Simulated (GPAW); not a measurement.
# CrGe2N4 monolayer in an electric field

Aim: the dipole that a field along the normal induces in CrGe2N4 monolayer.

Program: GPAW 26.7.0. Level of theory: GPAW, PAW setups; layer in a repeated cell with vacuum, relaxation of atoms and in-plane cell, in the first sound run; inputs show where later runs differ. Results are calculated unless marked as measured.

### 1. The structure

The cell holds 7 atoms: 4 N, 2 Ge and 1 Cr. Cell: a = 3.020 Å, b = 3.020 Å, c = 22.855 Å, α = 90.0°, β = 90.0°, γ = 120.0°. Vacuum lies along c.

### 2. Relaxation

Forces are removed first; all later runs use this geometry.

Contents of run.py:

```python
import json
import numpy as np
from ase import Atoms
from ase.filters import FrechetCellFilter
from ase.optimize import BFGS
from gpaw import GPAW, PW

slab = Atoms(
    ['N', 'Ge', 'N', 'Cr', 'N', 'Ge', 'N'],
    positions=[
        [0.00000, 0.00000, 8.00000],
        [-0.00000, 1.74360, 8.58776],
        [-0.00000, 1.74360, 10.42776],
        [0.00000, 0.00000, 11.42776],
        [-0.00000, 1.74360, 12.42776],
        [-0.00000, 1.74360, 14.26776],
        [0.00000, 0.00000, 14.85553]],
    cell=[[3.02, 0.0, 0.0], [-1.51, 2.6154, 0.0], [0.0, 0.0, 22.8555]],
    pbc=[True, True, True])

slab.calc = GPAW(mode=PW(600), xc='PBE', kpts={'size': (12, 12, 1), 'gamma': True},
                 occupations={'name': 'fermi-dirac', 'width': 0.05}, nbands='200%',
                 convergence={'density': 1e-05}, maxiter=200,
                 symmetry={'tolerance': 1e-3}, txt='slab.txt')
result = {}
# The in-plane cell is free; stress needs a cell that repeats along all three vectors
path = []
opt = BFGS(FrechetCellFilter(slab, mask=[1, 1, 0, 0, 0, 1]), maxstep=0.2)
opt.attach(lambda: path.append((slab.get_potential_energy(), slab.positions.tolist(), slab.get_forces().tolist())))
result['relaxed'] = bool(opt.run(fmax=0.02, steps=45))
result['path'] = path
result['cell'] = slab.cell.tolist()
print('in-plane lattice', slab.cell.cellpar().round(4)[[0, 1, 5]])
energy = slab.get_potential_energy()
fermi = slab.calc.get_fermi_level()
v = slab.calc.get_electrostatic_potential().mean((0, 1)) - fermi
n = slab.calc.get_pseudo_density().mean((0, 1))
L = slab.cell[2, 2]
z = np.arange(len(v)) * L / len(v)
low, high = slab.positions[:, 2].min(), slab.positions[:, 2].max()
below, above = np.interp([low - 5.8, high + 5.8], z, v)
slopes = [np.interp(x, z, np.gradient(v, z)) for x in (low - 5.8, high + 5.8)]
eps = np.array([[slab.calc.get_eigenvalues(k, s) for k in range(len(slab.calc.get_ibz_k_points()))]
                for s in range(slab.calc.get_number_of_spins())]) - fermi
top, bottom = eps[eps < 0].max(), eps[eps > 0].min()
dipole = slab.get_dipole_moment()[2]
print(f'energy {energy:.4f} eV, Fermi level {fermi:.4f} eV, dipole {dipole:.5f} e A')
print(f'potential 5.8 A off the faces, from the Fermi level: lower {below:.4f} eV, upper {above:.4f} eV')
print(f'slope of the potential there: lower {slopes[0]:.5f}, upper {slopes[1]:.5f} eV/A')
print(f'nearest levels on the mesh: {top:.4f} and {bottom:.4f} eV')
print('magnetic moment', round(slab.get_magnetic_moment(), 3))
result.update(energy=energy, fermi=fermi, dipole=dipole, below=below, above=above, slopes=slopes, edges=[top, bottom],
              z=z.tolist(), v=v.tolist(), n=n.tolist(), positions=slab.positions.tolist(),
              forces=slab.get_forces(apply_constraint=False).tolist(), moments=slab.get_magnetic_moments().tolist())
json.dump(result, open('result.json', 'w'))
```

Command:

```sh
$ OMP_NUM_THREADS=1 OPENBLAS_NUM_THREADS=1 python run.py
```

Log:

```text
Step          Energy          fmax
BFGS:    0      -50.889150        2.002349
BFGS:    1      -51.019821        1.096905
BFGS:    2      -51.237603        1.059377
BFGS:    3      -51.344709        1.245389
BFGS:    4      -51.436879        1.050994
BFGS:    5      -51.489727        0.577142
BFGS:    6      -51.505619        0.278679
BFGS:    7      -51.507808        0.175049
BFGS:    8      -51.507158        0.165995
BFGS:    9      -51.503212        0.122828
BFGS:   10      -51.494344        0.101386
BFGS:   11      -51.487723        0.051761
BFGS:   12      -51.487178        0.012141
in-plane lattice [  2.9294   2.9294 120.    ]
energy -51.4865 eV, Fermi level 0.5221 eV, dipole 0.00196 e A
potential 5.8 A off the faces, from the Fermi level: lower 5.8864 eV, upper 5.8846 eV
slope of the potential there: lower -0.00022, upper 0.00113 eV/A
nearest levels on the mesh: -0.1699 and 0.1258 eV
magnetic moment 0.0
```

The job ended after 27 min (1 thread of Intel Xeon Platinum 8259CL at 2.50GHz (Skylake/Cascade Lake), shared host; peak memory 0.74 GiB).

This run has no spin polarisation, although Cr can carry a moment.

Numbers from this step:

- dipole along the normal: 0.001960 e·Å
- levels nearest the Fermi level on the mesh: -0.1699, 0.1258 eV from the Fermi level

The electrostatic potential energy of an electron (without an applied field's), less the Fermi level, planar mean oscillates, so the rows of the table below give means over windows of 1.19 Å about each position, cut where the curve ends. Its maxima inside the range that stand out by 2 % of the span (Å: eV): 9.6: 0.446, 10.8: -6.85, 12.1: -6.85, 13.3: 0.444. Its minima: 8.4: -24.0, 10.3: -12.3, 11.4: -17.9, 12.5: -12.3, 14.5: -24.0.

Table of electrostatic potential energy of an electron (without an applied field's), less the Fermi level, planar mean by z; means over each step:

| z (Å) | electrostatic potential energy of an electron (without an applied field's), less the Fermi level, planar mean (eV) |
| --- | --- |
| 0.59 | 5.89 |
| 1.78 | 5.89 |
| 2.97 | 5.89 |
| 4.17 | 5.88 |
| 5.35 | 5.86 |
| 6.54 | 4.57 |
| 7.73 | -14.8 |
| 8.93 | -10.8 |
| 10.12 | -5.96 |
| 11.30 | -13.1 |
| 12.49 | -7.61 |
| 13.69 | -6.08 |
| 14.88 | -19.0 |
| 16.06 | 2.85 |
| 17.25 | 5.82 |
| 18.44 | 5.88 |
| 19.63 | 5.88 |
| 20.82 | 5.88 |
| 22.01 | 5.89 |

The pseudo valence density, planar mean oscillates, so the rows of the table below give means over windows of 1 Å about each position, cut where the curve ends. Its maxima inside the range that stand out by 2 % of the span (Å: e/Å³): 7.8: 0.905, 8.8: 0.325, 10.5: 0.749, 11.5: 0.613, 12.4: 0.749, 14.1: 0.325, 15.1: 0.905. Its minima: 8.5: 0.132, 9.3: 0.221, 11.0: 0.528, 11.9: 0.528, 13.5: 0.221, 14.4: 0.132.

The pseudo valence density, planar mean by z; means over each step:

z (Å), pseudo valence density, planar mean (e/Å³) and a bar:
```
        4      0.000 
        5      0.000 
        6      0.012 #
        7      0.291 #############
        8      0.628 ###########################
        9      0.255 ###########
       10      0.542 #######################
       11      0.604 ##########################
       12      0.623 ###########################
       13      0.468 ####################
       14      0.250 ###########
       15      0.694 ##############################
       16      0.201 #########
       17      0.007 
       18      0.000 
       19      0.000
```

The relaxation lowered the energy of the cell by 0.604 eV (energies extrapolated to zero smearing; the optimiser's log prints free energies). The largest force left on a free atom is 0.012 eV/Å.

### 3. The slab's potential

The work function is the vacuum plateau of the electrostatic potential less the Fermi level; a dipole layer lets the two faces have plateaus of their own.

This step: GPAW, PAW setups; slab in vacuum (GPAW 26.7.0).

The cell differs from the one that the last finished run ended in (c 22.855 → 23.475 Å).

Edit run.py of step 2 so:

```diff
@@ -3,4 +3,2 @@
 from ase import Atoms
-from ase.filters import FrechetCellFilter
-from ase.optimize import BFGS
 from gpaw import GPAW, PW
@@ -10,25 +8,18 @@
     positions=[
-        [0.00000, 0.00000, 8.00000],
-        [-0.00000, 1.74360, 8.58776],
-        [-0.00000, 1.74360, 10.42776],
-        [0.00000, 0.00000, 11.42776],
-        [-0.00000, 1.74360, 12.42776],
-        [-0.00000, 1.74360, 14.26776],
-        [0.00000, 0.00000, 14.85553]],
-    cell=[[3.02, 0.0, 0.0], [-1.51, 2.6154, 0.0], [0.0, 0.0, 22.8555]],
-    pbc=[True, True, True])
+        [-0.00000, 0.00000, 8.00000],
+        [-0.00000, 1.69131, 8.70904],
+        [-0.00000, 1.69131, 10.60282],
+        [-0.00000, -0.00000, 11.73759],
+        [-0.00000, 1.69131, 12.87236],
+        [-0.00000, 1.69131, 14.76615],
+        [-0.00000, 0.00000, 15.47519]],
+    cell=[[2.92943, -0.0, 0.0], [-1.46471, 2.53696, 0.0], [0.0, 0.0, 23.4752]],
+    pbc=[True, True, False])
 
-slab.calc = GPAW(mode=PW(600), xc='PBE', kpts={'size': (12, 12, 1), 'gamma': True},
+slab.calc = GPAW(mode=PW(500), xc='PBE', kpts={'size': (12, 12, 1), 'gamma': True},
                  occupations={'name': 'fermi-dirac', 'width': 0.05}, nbands='200%',
                  convergence={'density': 1e-05}, maxiter=200,
+                 poissonsolver={'dipolelayer': 'xy'},
                  symmetry={'tolerance': 1e-3}, txt='slab.txt')
 result = {}
-# The in-plane cell is free; stress needs a cell that repeats along all three vectors
-path = []
-opt = BFGS(FrechetCellFilter(slab, mask=[1, 1, 0, 0, 0, 1]), maxstep=0.2)
-opt.attach(lambda: path.append((slab.get_potential_energy(), slab.positions.tolist(), slab.get_forces().tolist())))
-result['relaxed'] = bool(opt.run(fmax=0.02, steps=45))
-result['path'] = path
-result['cell'] = slab.cell.tolist()
-print('in-plane lattice', slab.cell.cellpar().round(4)[[0, 1, 5]])
 energy = slab.get_potential_energy()
```

Log:

```text
energy -49.8185 eV, Fermi level 0.3814 eV, dipole 0.00135 e A
potential 5.8 A off the faces, from the Fermi level: lower 5.8547 eV, upper 5.8611 eV
slope of the potential there: lower -0.00098, upper 0.00098 eV/A
nearest levels on the mesh: -0.1734 and 0.1269 eV
magnetic moment 0.0
```

Wall time 95 s (1 thread); peak memory 0.25 GiB.

Numbers from this step:

```yaml
dipole_along_the_normal: 0.001355 e·Å
levels_nearest_the_fermi_level_on_the_mesh: -0.1734, 0.1269 eV from the Fermi level
upper_work_function: 5.861 eV
lower_work_function: 5.855 eV
```

The electrostatic potential energy of an electron (without an applied field's), less the Fermi level, planar mean oscillates, so the rows of the table below give means over windows of 1.13 Å about each position, cut where the curve ends. Its maxima inside the range that stand out by 2 % of the span (Å: eV): 10.0: 0.401, 11.1: -6.96, 12.4: -6.95, 13.5: 0.405. Its minima: 8.6: -23.9, 10.6: -12.4, 11.7: -17.9, 12.9: -12.4, 14.8: -23.9.

The electrostatic potential energy of an electron (without an applied field's), less the Fermi level, planar mean by z; means over each step:

| z (Å) | electrostatic potential energy of an electron (without an applied field's), less the Fermi level, planar mean (eV) |
| --- | --- |
| 0.56 | 5.86 |
| 1.69 | 5.86 |
| 2.82 | 5.85 |
| 3.95 | 5.85 |
| 5.08 | 5.85 |
| 6.21 | 5.70 |
| 7.34 | -0.465 |
| 8.47 | -20.5 |
| 9.60 | -3.98 |
| 10.73 | -8.27 |
| 11.86 | -13.3 |
| 12.99 | -6.50 |
| 14.12 | -8.37 |
| 15.25 | -18.3 |
| 16.38 | 3.06 |
| 17.52 | 5.79 |
| 18.64 | 5.85 |
| 19.77 | 5.86 |
| 20.90 | 5.86 |
| 22.04 | 5.86 |
| 23.16 | 5.86 |

The pseudo valence density, planar mean oscillates, so the rows of the table below give means over windows of 1 Å about each position, cut where the curve ends. Its maxima inside the range that stand out by 2 % of the span (Å: e/Å³): 8.1: 0.895, 9.2: 0.325, 10.7: 0.752, 11.6: 0.611, 12.8: 0.752, 14.3: 0.325, 15.4: 0.895. Its minima: 8.8: 0.147, 9.6: 0.224, 11.3: 0.532, 12.2: 0.532, 13.9: 0.224, 14.6: 0.147.

Table of pseudo valence density, planar mean by z; means over each step:

z (Å), pseudo valence density, planar mean (e/Å³) and a bar:
```
        4      0.000 
        5      0.000 
        6      0.004 
        7      0.120 #####
        8      0.718 ##############################
        9      0.271 ###########
       10      0.388 ################
       11      0.645 ###########################
       12      0.586 ########################
       13      0.609 #########################
       14      0.269 ###########
       15      0.530 ######################
       16      0.415 #################
       17      0.020 #
       18      0.001 
       19      0.000
```

Force by atom:

| atom | x (eV/Å) | y (eV/Å) | z (eV/Å) | size |
| --- | --- | --- | --- | --- |
| N1 | 0.0000 | 0.0000 | -0.0102 | 0.0102 |
| Ge2 | 0.0000 | 0.0000 | 0.0581 | 0.0581 |
| N3 | 0.0000 | 0.0000 | -0.0484 | 0.0484 |
| Cr4 | 0.0000 | 0.0000 | 0.0000 | 0.0000 |
| N5 | 0.0000 | 0.0000 | 0.0484 | 0.0484 |
| Ge6 | 0.0000 | 0.0000 | -0.0581 | 0.0581 |
| N7 | 0.0000 | 0.0000 | 0.0102 | 0.0102 |

The potential is flat to 9.8e-4 eV/Å where it is read, so the vacuum is wide enough.

### 4. In a field

A uniform field along the normal polarises the slab; the atoms stay fixed, so this is the electronic response alone.

Edit run.py of step 3 so:

```diff
@@ -4,2 +4,3 @@
 from gpaw import GPAW, PW
+from gpaw.external import ConstantElectricField
 
@@ -22,2 +23,3 @@
                  poissonsolver={'dipolelayer': 'xy'},
+                 external=ConstantElectricField(-0.2, [0, 0, 1]),
                  symmetry={'tolerance': 1e-3}, txt='slab.txt')
```

Log:

```text
energy -49.8255 eV, Fermi level 0.3809 eV, dipole -0.06916 e A
potential 5.8 A off the faces, from the Fermi level: lower 5.0171 eV, upper 6.7010 eV
slope of the potential there: lower -0.00098, upper 0.00098 eV/A
nearest levels on the mesh: -0.1732 and 0.1267 eV
magnetic moment 0.0
```

Run time: 7 min. Hardware: 1 thread; peak memory 0.53 GiB.

This step gave:

```yaml
dipole_along_the_normal: -0.06916 e·Å
levels_nearest_the_fermi_level_on_the_mesh: -0.1732, 0.1267 eV from the Fermi level
potential_below_the_slab_the_applied_field_s_own_ramp_left_out: 5.017 eV from the Fermi level
potential_above_the_slab_the_applied_field_s_own_ramp_left_out: 6.701 eV from the Fermi level
```

The electrostatic potential energy of an electron (without an applied field's), less the Fermi level, planar mean oscillates, so the rows of the table below give means over windows of 1.13 Å about each position, cut where the curve ends. Its maxima inside the range that stand out by 2 % of the span (Å: eV): 10.0: 0.0695, 11.1: -7.08, 12.5: -6.82, 13.6: 0.751. Its minima: 8.6: -24.4, 10.6: -12.6, 11.7: -17.9, 12.9: -12.2, 14.8: -23.3.

Table of electrostatic potential energy of an electron (without an applied field's), less the Fermi level, planar mean by z; means over each step:

| z (Å) | electrostatic potential energy of an electron (without an applied field's), less the Fermi level, planar mean (eV) |
| --- | --- |
| 0.56 | 5.16 |
| 1.69 | 5.02 |
| 2.82 | 5.02 |
| 3.95 | 5.01 |
| 5.08 | 5.01 |
| 6.21 | 4.87 |
| 7.34 | -1.23 |
| 8.47 | -21.1 |
| 9.60 | -4.37 |
| 10.73 | -8.46 |
| 11.86 | -13.3 |
| 12.99 | -6.26 |
| 14.12 | -7.93 |
| 15.25 | -17.7 |
| 16.38 | 3.84 |
| 17.52 | 6.63 |
| 18.64 | 6.69 |
| 19.77 | 6.70 |
| 20.90 | 6.70 |
| 22.04 | 6.70 |
| 23.16 | 6.59 |

Force by atom:

| atom | x (eV/Å) | y (eV/Å) | z (eV/Å) | size |
| --- | --- | --- | --- | --- |
| N1 | 0.000 | 0.000 | 0.041 | 0.041 |
| Ge2 | 0.000 | 0.000 | -0.032 | 0.032 |
| N3 | -0.001 | 0.000 | -0.016 | 0.016 |
| Cr4 | 0.000 | 0.000 | 0.011 | 0.011 |
| N5 | -0.001 | 0.000 | 0.082 | 0.082 |
| Ge6 | 0.000 | 0.000 | -0.148 | 0.148 |
| N7 | 0.000 | 0.000 | 0.063 | 0.063 |

The dipole is now -0.0692 e Å, against 0.0014 in the run without a field.

### 5. In a field

Edit run.py of step 4 so:

```diff
@@ -23,3 +23,3 @@
                  poissonsolver={'dipolelayer': 'xy'},
-                 external=ConstantElectricField(-0.2, [0, 0, 1]),
+                 external=ConstantElectricField(-0.1, [0, 0, 1]),
                  symmetry={'tolerance': 1e-3}, txt='slab.txt')
```

Log:

```text
energy -49.8203 eV, Fermi level 0.3814 eV, dipole -0.03458 e A
potential 5.8 A off the faces, from the Fermi level: lower 5.4370 eV, upper 6.2790 eV
slope of the potential there: lower -0.00098, upper 0.00098 eV/A
nearest levels on the mesh: -0.1733 and 0.1269 eV
magnetic moment 0.0
```

Run time: 6.1 min. Hardware: 1 thread; peak memory 0.53 GiB.

This step gave:

```yaml
dipole_along_the_normal: -0.03458 e·Å
levels_nearest_the_fermi_level_on_the_mesh: -0.1733, 0.1269 eV from the Fermi level
potential_below_the_slab_the_applied_field_s_own_ramp_left_out: 5.437 eV from the Fermi level
potential_above_the_slab_the_applied_field_s_own_ramp_left_out: 6.279 eV from the Fermi level
```

The electrostatic potential energy of an electron (without an applied field's), less the Fermi level, planar mean oscillates, so the rows of the table below give means over windows of 1.22 Å about each position, cut where the curve ends. Its maxima inside the range that stand out by 2 % of the span (Å: eV): 10.0: 0.236, 11.1: -7.02, 12.4: -6.89, 13.6: 0.576. Its minima: 8.6: -24.2, 10.6: -12.5, 11.7: -17.9, 12.9: -12.3, 14.8: -23.6.

The electrostatic potential energy of an electron (without an applied field's), less the Fermi level, planar mean by z; means over each step:

| z (Å) | electrostatic potential energy of an electron (without an applied field's), less the Fermi level, planar mean (eV) |
| --- | --- |
| 0.61 | 5.50 |
| 1.83 | 5.44 |
| 3.05 | 5.44 |
| 4.27 | 5.43 |
| 5.49 | 5.42 |
| 6.71 | 4.62 |
| 7.93 | -12.8 |
| 9.15 | -12.7 |
| 10.37 | -5.74 |
| 11.59 | -12.9 |
| 12.81 | -7.44 |
| 14.03 | -6.59 |
| 15.25 | -17.7 |
| 16.47 | 3.99 |
| 17.69 | 6.23 |
| 18.91 | 6.27 |
| 20.13 | 6.28 |
| 21.35 | 6.28 |
| 22.57 | 6.27 |

Force by atom:

| atom | x (eV/Å) | y (eV/Å) | z (eV/Å) | size |
| --- | --- | --- | --- | --- |
| N1 | 0.000 | 0.000 | 0.016 | 0.016 |
| Ge2 | 0.000 | 0.000 | 0.013 | 0.013 |
| N3 | -0.001 | 0.000 | -0.033 | 0.033 |
| Cr4 | 0.000 | 0.000 | 0.006 | 0.006 |
| N5 | -0.001 | 0.000 | 0.065 | 0.065 |
| Ge6 | 0.000 | 0.000 | -0.103 | 0.103 |
| N7 | 0.000 | 0.000 | 0.037 | 0.037 |

The dipole is now -0.0346 e Å, against 0.0014 in the run without a field.

### 6. Field on

Edit run.py of step 5 so:

```diff
@@ -23,3 +23,3 @@
                  poissonsolver={'dipolelayer': 'xy'},
-                 external=ConstantElectricField(-0.1, [0, 0, 1]),
+                 external=ConstantElectricField(-0.05, [0, 0, 1]),
                  symmetry={'tolerance': 1e-3}, txt='slab.txt')
```

Log:

```text
energy -49.8190 eV, Fermi level 0.3815 eV, dipole -0.01729 e A
potential 5.8 A off the faces, from the Fermi level: lower 5.6473 eV, upper 6.0683 eV
slope of the potential there: lower -0.00098, upper 0.00098 eV/A
nearest levels on the mesh: -0.1734 and 0.1269 eV
magnetic moment 0.0
```

The job ended after 6.5 min (1 thread; peak memory 0.53 GiB).

### 7. Field on

Edit run.py of step 6 so:

```diff
@@ -23,3 +23,3 @@
                  poissonsolver={'dipolelayer': 'xy'},
-                 external=ConstantElectricField(-0.05, [0, 0, 1]),
+                 external=ConstantElectricField(0.05, [0, 0, 1]),
                  symmetry={'tolerance': 1e-3}, txt='slab.txt')
```

Log:

```text
energy -49.8190 eV, Fermi level 0.3815 eV, dipole 0.01729 e A
potential 5.8 A off the faces, from the Fermi level: lower 6.0683 eV, upper 5.6473 eV
slope of the potential there: lower -0.00098, upper 0.00098 eV/A
nearest levels on the mesh: -0.1734 and 0.1269 eV
magnetic moment 0.0
```

It took 6.2 min on 1 thread; peak memory 0.53 GiB.

The electrostatic potential energy of an electron (without an applied field's), less the Fermi level, planar mean oscillates, so the rows of the table below give means over windows of 1.22 Å about each position, cut where the curve ends. Its maxima inside the range that stand out by 2 % of the span (Å: eV): 9.9: 0.489, 11.1: -6.92, 12.4: -6.99, 13.5: 0.319. Its minima: 8.6: -23.8, 10.6: -12.4, 11.7: -17.9, 12.9: -12.5, 14.8: -24.0.

The electrostatic potential energy of an electron (without an applied field's), less the Fermi level, planar mean by z; means over each step:

| z (Å) | electrostatic potential energy of an electron (without an applied field's), less the Fermi level, planar mean (eV) |
| --- | --- |
| 0.61 | 6.04 |
| 1.83 | 6.07 |
| 3.05 | 6.07 |
| 4.27 | 6.06 |
| 5.49 | 6.05 |
| 6.71 | 5.23 |
| 7.93 | -12.3 |
| 9.15 | -12.4 |
| 10.37 | -5.55 |
| 11.59 | -12.9 |
| 12.81 | -7.59 |
| 14.03 | -6.90 |
| 15.25 | -18.2 |
| 16.47 | 3.39 |
| 17.69 | 5.60 |
| 18.91 | 5.64 |
| 20.13 | 5.65 |
| 21.35 | 5.65 |
| 22.57 | 5.65 |

(Part 1 of 2 ends here.)

[Logs are printed without paths, hosts, clocks, repeated set-up lines and the standing remarks that a program may print on its own settings, such as how far it seeks lower states.]

[Hosts, paths, dates, database ids (printed as entryN), source tags and the programs' standing remarks are cut or masked in the printed files.]
